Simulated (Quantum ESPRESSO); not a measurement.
# 2H-MoSe2, layer by layer, part 2 of 8

Wanted: polarisability and band edges of 2H-MoSe2, layer by layer.

Quantum ESPRESSO 7.5; plane-wave DFT, PBE, GBRV ultrasoft pseudopotentials.

So far. Step 2 (Variable-cell relaxation, 1 layer):  The last row is no step: it is a fresh SCF in the final cell with a new plane-wave basis, +0 meV from the row before.

### 3. SCF with pw.x, 1 layer: no field

The zero-field run is the reference. tefield and dipfield are on already, so that all runs share k-points and boundary.

Level of this step: plane-wave DFT, PBE, GBRV ultrasoft pseudopotentials (Quantum ESPRESSO 7.5).

Input file n1.f0.in:

```
&control
  prefix = 'n1.f0'
  outdir = './out'
  pseudo_dir = './pseudo'
  calculation = 'scf'
  tprnfor = .true.
  tefield = .true.
  dipfield = .true.
/
&system
  ibrav = 0
  nat = 3
  ntyp = 2
  ecutwfc = 40
  ecutrho = 200
  occupations = 'smearing'
  smearing = 'fd'
  degauss = 0.004
  edir = 3
  emaxpos = 0.97
  eopreg = 0.04
  eamp = 0.0
  nbnd = 17
/
&electrons
  conv_thr = 1e-09
  mixing_beta = 0.4
  electron_maxstep = 120
  mixing_mode = 'plain'
/
ATOMIC_SPECIES
  Se  78.9710  se_pbe_v1.uspp.F.UPF
  Mo  95.9500  mo_pbe_v1.uspp.F.UPF
CELL_PARAMETERS angstrom
  3.28366507600000 0.00000000000000 0.00000000000000
  -1.64183253800000 2.84373737400000 0.00000000000000
  0.00000000000000 0.00000000000000 20.53106367400000
ATOMIC_POSITIONS crystal
  Se  0.333333333300 0.666666666700 0.418491764500
  Mo  0.000000000000 0.000000000000 0.500000000000
  Se  0.333333333300 0.666666666700 0.581508235500
K_POINTS automatic
  12 12 1 0 0 0
```

On the command line:

```bash
> OMP_NUM_THREADS=1 mpirun -n 4 pw.x -nk 4 -in n1.f0.in > n1.f0.out
```

Output:

```text
[banner, memory and clock lines left out]
Program PWSCF v.7.5 starts
[citation notice left out]

[...]
bravais-lattice index     =            0
     lattice parameter (alat)  =       6.2052  a.u.
     unit-cell volume          =    1293.7680 (a.u.)^3
     number of atoms/cell      =            3
     number of atomic types    =            2
     number of electrons       =        26.00
     number of Kohn-Sham states=           17
     kinetic-energy cutoff     =      40.0000  Ry
     charge density cutoff     =     200.0000  Ry
     scf convergence threshold =      1.0E-09
     mixing beta               =       0.4000
     number of iterations used =            8  plain     mixing
     Exchange-correlation= SLA  PW   PBE  PBE
                           (   1   4   3   4   0   0   0)

[...]
PseudoPot. # 1 for Se read from file:
     ./pseudo/se_pbe_v1.uspp.F.UPF
     Pseudo is Ultrasoft + core correction, Zval =  6.0
     Generated by new atomic code, or converted to UPF format
     Using radial grid of  877 points,  6 beta functions with:
                l(1) =   0
                l(2) =   0
                l(3) =   1
                l(4) =   1
                l(5) =   2
                l(6) =   2
     Q(r) pseudized with  8 coefficients,  rinner =    1.300   1.300   1.300
                                                       1.300   1.300

     PseudoPot. # 2 for Mo read from file:
     ./pseudo/mo_pbe_v1.uspp.F.UPF
     Pseudo is Ultrasoft + core correction, Zval = 14.0
     Generated by new atomic code, or converted to UPF format
     Using radial grid of  889 points,  6 beta functions with:
                l(1) =   0
                l(2) =   0
                l(3) =   1
                l(4) =   1
                l(5) =   2
                l(6) =   2
     Q(r) pseudized with  6 coefficients,  rinner =    1.000   1.000   1.000
                                                       1.000   1.000

     atomic species   valence    mass     pseudopotential
     Se                6.00    78.97100     Se( 1.00)
     Mo               14.00    95.95000     Mo( 1.00)

     No symmetry found

[...]
number of k points=    74  Fermi-Dirac smearing, width (Ry)=  0.0040
[...]
Dense  grid:    61555 G-vectors     FFT dimensions: (  27,  27, 180)

     Smooth grid:    44269 G-vectors     FFT dimensions: (  25,  25, 160)

     Initial potential from superposition of free atoms

     starting charge      25.9988, renormalised to      26.0000

     negative rho (up, down):  2.738E-03 0.000E+00

     Adding external electric field

     Computed dipole along edir(3) :
        Dipole               -0.0000 Ry au,         -0.0000 Debye
        Dipole field         -0.0000 Ry au,

        Potential amp.        0.0000 Ry
        Total length         37.2462 bohr

     Starting wfcs are   21 randomized atomic wfcs

     per-process dynamical memory:    64.8 Mb

     Self-consistent Calculation

     iteration #  1     ecut=    40.00 Ry     beta= 0.40
     Davidson diagonalization with overlap
     ethr =  1.00E-02,  avg # of iterations =  2.0

     Threshold (ethr) on eigenvalues was too large:
     Diagonalizing with lowered threshold

     Davidson diagonalization with overlap
     ethr =  7.97E-04,  avg # of iterations =  1.0

     negative rho (up, down):  2.817E-03 0.000E+00

     Adding external electric field

     Computed dipole along edir(3) :
        Dipole                0.0000 Ry au,          0.0001 Debye
        Dipole field          0.0000 Ry au,

        Potential amp.       -0.0000 Ry
        Total length         37.2462 bohr

     total energy              =    -226.61213346 Ry
     estimated scf accuracy    <       0.22237321 Ry

     iteration #  2     ecut=    40.00 Ry     beta= 0.40
[...]
negative rho (up, down):  2.767E-03 0.000E+00

[...]
Dipole               -0.0000 Ry au,         -0.0000 Debye
[...]
total energy              =    -226.62825840 Ry
     estimated scf accuracy    <       0.54122491 Ry

     iteration #  3     ecut=    40.00 Ry     beta= 0.40
[...]
negative rho (up, down):  2.772E-03 0.000E+00

[...]
Dipole                0.0001 Ry au,          0.0002 Debye
[...]
total energy              =    -226.69240447 Ry
     estimated scf accuracy    <       0.00649715 Ry

     iteration #  4     ecut=    40.00 Ry     beta= 0.40
[...]
negative rho (up, down):  2.791E-03 0.000E+00

[...]
Dipole               -0.0006 Ry au,         -0.0016 Debye
[...]
total energy              =    -226.69321272 Ry
     estimated scf accuracy    <       0.00166920 Ry

     iteration #  5     ecut=    40.00 Ry     beta= 0.40
[...]
negative rho (up, down):  2.795E-03 0.000E+00

[...]
Dipole                0.0024 Ry au,          0.0061 Debye
[...]
total energy              =    -226.69350307 Ry
     estimated scf accuracy    <       0.00091406 Ry

     iteration #  6     ecut=    40.00 Ry     beta= 0.40
[...]
negative rho (up, down):  2.800E-03 0.000E+00

[...]
Dipole               -0.0013 Ry au,         -0.0032 Debye
[...]
total energy              =    -226.69363593 Ry
     estimated scf accuracy    <       0.00004242 Ry

     iteration #  7     ecut=    40.00 Ry     beta= 0.40
[...]
negative rho (up, down):  2.802E-03 0.000E+00

[...]
Dipole                0.0001 Ry au,          0.0002 Debye
[...]
total energy              =    -226.69367337 Ry
     estimated scf accuracy    <       0.00002624 Ry

     iteration #  8     ecut=    40.00 Ry     beta= 0.40
[...]
negative rho (up, down):  2.803E-03 0.000E+00

[...]
Dipole                0.0001 Ry au,          0.0002 Debye
[...]
total energy              =    -226.69367607 Ry
     estimated scf accuracy    <       0.00000065 Ry

     iteration #  9     ecut=    40.00 Ry     beta= 0.40
[...]
negative rho (up, down):  2.804E-03 0.000E+00

[...]
Dipole               -0.0001 Ry au,         -0.0002 Debye
[...]
total energy              =    -226.69367712 Ry
     estimated scf accuracy    <       0.00000011 Ry

     iteration # 10     ecut=    40.00 Ry     beta= 0.40
[...]
negative rho (up, down):  2.804E-03 0.000E+00

[...]
Dipole               -0.0000 Ry au,         -0.0000 Debye
[...]
total energy              =    -226.69367715 Ry
     estimated scf accuracy    <       0.00000003 Ry

     iteration # 11     ecut=    40.00 Ry     beta= 0.40
[...]
negative rho (up, down):  2.805E-03 0.000E+00

[...]
Dipole                0.0001 Ry au,          0.0001 Debye
[...]
End of self-consistent calculation

          k = 0.0000 0.0000 0.0000 (  5575 PWs)   bands (ev):

   -61.2205 -35.3797 -35.1844 -35.1844 -14.6718 -13.6676  -5.8621  -2.4913
    -2.4913  -2.3193  -1.4948  -1.4948  -0.7358   2.5387   2.5387   2.7717
     2.7717

          k = 0.0000 0.0962 0.0000 (  5543 PWs)   bands (ev):

   -61.2188 -35.3759 -35.2028 -35.1886 -14.5750 -13.6140  -5.7430  -2.7416
    -2.5931  -2.3937  -1.6541  -1.3745  -0.7582   2.2568   2.3287   2.6233
     2.6837

[...]
the Fermi energy is     0.3685 ev

!    total energy              =    -226.69367715 Ry
     estimated scf accuracy    <          9.0E-10 Ry
     smearing contrib. (-TS)   =      -0.00000001 Ry
     internal energy E=F+TS    =    -226.69367714 Ry

     The total energy is F=E-TS. E is the sum of the following terms:
     one-electron contribution =   -1062.42565037 Ry
     hartree contribution      =     532.33936485 Ry
     xc contribution           =     -78.84055327 Ry
     ewald contribution        =     382.23316165 Ry
     electric field correction =       0.00000000 Ry

     convergence has been achieved in  11 iterations

     negative rho (up, down):  2.805E-03 0.000E+00

     Forces acting on atoms (cartesian axes, Ry/au):

     atom    1 type  1   force =    -0.00000005   -0.00000005   -0.00495231
     atom    2 type  2   force =     0.00000006    0.00000002    0.00000082
     atom    3 type  1   force =    -0.00000001    0.00000003    0.00495149

     Total force =     0.007003     Total SCF correction =     0.000092

[...]
```

Run time: 31 s. Hardware: 4 MPI ranks of Arm Neoverse V2, shared host; peak memory 0.44 GiB.

Read from the output:

| Item | Value |
| --- | --- |
| free energy | -3084.3246 eV |
| Fermi energy | 0.3685 eV |
| dipole along the normal | 2.08e-5 e·Å |
| valence top, on the run's zero | -0.3833 eV |
| conduction bottom, on the run's zero | 1.166 eV |
| gap by band count | 1.550 eV |

The run needed 11 iterations to bring the estimated error under 1e-09 Ry; the largest force on any atom, held or free, is 0.13 eV/Å.

### 4. Electrostatic potential, 1 layer

The vacuum level is read from the electrostatic potential (plot_num = 11), averaged over planes.

Input file n1.f0.pot.in:

```
&inputpp
  prefix = 'n1.f0'
  outdir = './out'
  filplot = 'n1.f0.pot.dat'
  plot_num = 11
/
```

On the command line:

```bash
> OMP_NUM_THREADS=1 mpirun -n 4 pp.x -in n1.f0.pot.in > n1.f0.pot.out
```

Output:

```text
[banner, memory and clock lines left out]
Program POST-PROC v.7.5 starts

          URL

     ./out/n1.f0.save/

     IMPORTANT: XC functional enforced from input :
     Exchange-correlation= PBE
                           (   1   4   3   4   0   0   0)
     Any further DFT definition will be discarded
     Please, verify this is what you really want

     negative rho (up, down):  2.805E-03 0.000E+00

     Adding external electric field

     Computed dipole along edir(3) :
        Dipole                0.0001 Ry au,          0.0001 Debye
        Dipole field          0.0000 Ry au,

        Potential amp.       -0.0000 Ry
        Total length         37.2462 bohr

     Calling punch_plot, plot_num =  11

     Adding external electric field

     Computed dipole along edir(3) :
        Dipole                0.0001 Ry au,          0.0001 Debye
        Dipole field          0.0000 Ry au,

        Potential amp.       -0.0000 Ry
        Total length         37.2462 bohr

     Writing data to file  n1.f0.pot.dat
     Message from routine chdens:
     namelist plot not found or invalid, exiting
```

Run time: 0.86 s. Hardware: 4 MPI ranks; peak memory 0.09 GiB.

Read from the output:

```
slope of the potential above                                          : 5.43e-5 eV/Å
upper vacuum line continued to the top atoms, over the valence top    : 5.286 eV
slope of the potential below                                          : -3.73e-5 eV/Å
lower vacuum line continued to the bottom atoms, over the valence top : 5.286 eV
vacuum level at the upper face over the valence top of the mesh       : 5.286 eV
vacuum level at the lower face over the valence top of the mesh       : 5.286 eV
```

Electrostatic potential energy of an electron, with the sawtooth; zero at the highest filled level of the SCF mesh. Table of potential energy, planar mean by z:

z (Å), potential energy, planar mean (eV) and a bar from the least value:
```
      0.0        5.3 ##############################
      0.5        5.3 ##############################
      1.0        5.3 ##############################
      1.5        5.3 ##############################
      2.0        5.3 ##############################
      2.5        5.3 ##############################
      3.0        5.3 ##############################
      3.5        5.3 ##############################
      4.0        5.3 ##############################
      4.5        5.3 ##############################
      5.0        5.3 ##############################
      5.5        5.3 ##############################
      6.0        5.3 ##############################
      6.5        5.2 ##############################
      7.0        4.8 #############################
      7.5        3.2 ############################
      8.0       -4.0 ####################
      8.5      -15.7 #######
      9.0      -10.6 ############
      9.5       -5.9 #################
     10.0      -20.5 #
     10.5      -21.5 
     11.0       -6.4 #################
     11.5       -9.9 #############
     12.0      -16.0 ######
     12.5       -4.9 ###################
     13.0        3.0 ###########################
     13.5        4.8 #############################
     14.0        5.2 ##############################
     14.5        5.3 ##############################
     15.0        5.3 ##############################
     15.5        5.3 ##############################
     16.0        5.3 ##############################
     16.5        5.3 ##############################
     17.0        5.3 ##############################
     17.5        5.3 ##############################
     18.0        5.3 ##############################
     18.5        5.3 ##############################
     19.0        5.3 ##############################
     19.5        5.3 ##############################
     20.0        5.3 ##############################
```

### 5. Ground state, 1 layer: field 0.1 V/Å

eamp is the field in Hartree atomic units (1 a.u. = 51.42 V/Å). With dipfield on, it is the field in the vacuum beside an isolated sheet. The run starts from the density of the one before.

n1.f1.in is the input of step 3 with these lines changed:

```diff
@@ -1,3 +1,3 @@
 &control
-  prefix = 'n1.f0'
+  prefix = 'n1.f1'
   outdir = './out'
@@ -21,3 +21,3 @@
   eopreg = 0.04
-  eamp = 0.0
+  eamp = 0.00194469
   nbnd = 17
@@ -29,2 +29,3 @@
   mixing_mode = 'plain'
+  startingpot = 'file'
 /
```

On the command line:

```bash
> cp -r out/n1.f0.save out/n1.f1.save
> OMP_NUM_THREADS=1 mpirun -n 4 pw.x -nk 4 -in n1.f1.in > n1.f1.out
```

Output:

```text
[banner, memory and clock lines left out]
Program PWSCF v.7.5 starts
[...]
number of electrons       =        26.00
     number of Kohn-Sham states=           17
     kinetic-energy cutoff     =      40.0000  Ry
     charge density cutoff     =     200.0000  Ry
[...]
number of k points=    74  Fermi-Dirac smearing, width (Ry)=  0.0040
[...]
Dense  grid:    61555 G-vectors     FFT dimensions: (  27,  27, 180)
[...]
The initial density is read from file :
[...]
negative rho (up, down):  2.805E-03 0.000E+00
[...]
Starting wfcs are   21 randomized atomic wfcs
[...]
negative rho (up, down):  2.804E-03 0.000E+00
[...]
estimated scf accuracy    <       0.01095179 Ry
[...]
negative rho (up, down):  2.806E-03 0.000E+00
[...]
estimated scf accuracy    <       0.15062582 Ry
[...]
negative rho (up, down):  2.805E-03 0.000E+00
[...]
estimated scf accuracy    <       0.00005575 Ry
[...]
negative rho (up, down):  2.805E-03 0.000E+00
[...]
estimated scf accuracy    <       0.00002619 Ry
[...]
negative rho (up, down):  2.805E-03 0.000E+00
[...]
estimated scf accuracy    <       0.00000596 Ry
[...]
negative rho (up, down):  2.804E-03 0.000E+00
[...]
estimated scf accuracy    <       0.00000050 Ry
[...]
negative rho (up, down):  2.804E-03 0.000E+00
[...]
estimated scf accuracy    <       0.00000004 Ry
[...]
negative rho (up, down):  2.804E-03 0.000E+00
[...]
estimated scf accuracy    <          6.8E-09 Ry
[...]
negative rho (up, down):  2.804E-03 0.000E+00
[...]
Computed dipole along edir(3) :
        Dipole                0.0545 Ry au,          0.1386 Debye
        Dipole field          0.0005 Ry au,
        E field amplitude [Ha a.u.]:  1.9447E-03
        Potential amp.        0.1054 Ry
        Total length         37.2462 bohr
[...]
the Fermi energy is     0.3830 ev
!    total energy              =    -226.69378337 Ry
     estimated scf accuracy    <          6.8E-10 Ry
     smearing contrib. (-TS)   =      -0.00000001 Ry
     internal energy E=F+TS    =    -226.69378337 Ry
[...]
one-electron contribution =   -1062.42456728 Ry
     hartree contribution      =     532.33833885 Ry
     xc contribution           =     -78.84053341 Ry
     ewald contribution        =     382.23316165 Ry
     electric field correction =      -0.00018317 Ry
     convergence has been achieved in   9 iterations
     negative rho (up, down):  2.804E-03 0.000E+00
[...]
Total force =     0.007029     Total SCF correction =     0.000175
[...]
```

The job ended after 28 s (4 MPI ranks; peak memory 0.56 GiB).

Numbers from this step:

* free energy: -3084.3260 eV
* Fermi energy: 0.383 eV
* dipole along the normal: 0.02886 e·Å
* valence top, on the run's zero: -0.3688 eV
* conduction bottom, on the run's zero: 1.181 eV

(Continued in part 3 of 8.)

[Logs are printed without paths, hosts, clocks, repeated set-up lines and the standing remarks that a program may print on its own settings, such as how far it seeks lower states.]

[Hosts, paths, dates, database ids (printed as entryN), source tags and the programs' standing remarks are cut or masked in the printed files.]

[Maps of the electrostatic potential energy from the unnamed code leave out the sawtooth potential of an applied field or a dipole correction, so their vacuum need not be flat; planar profiles and work functions include it.]
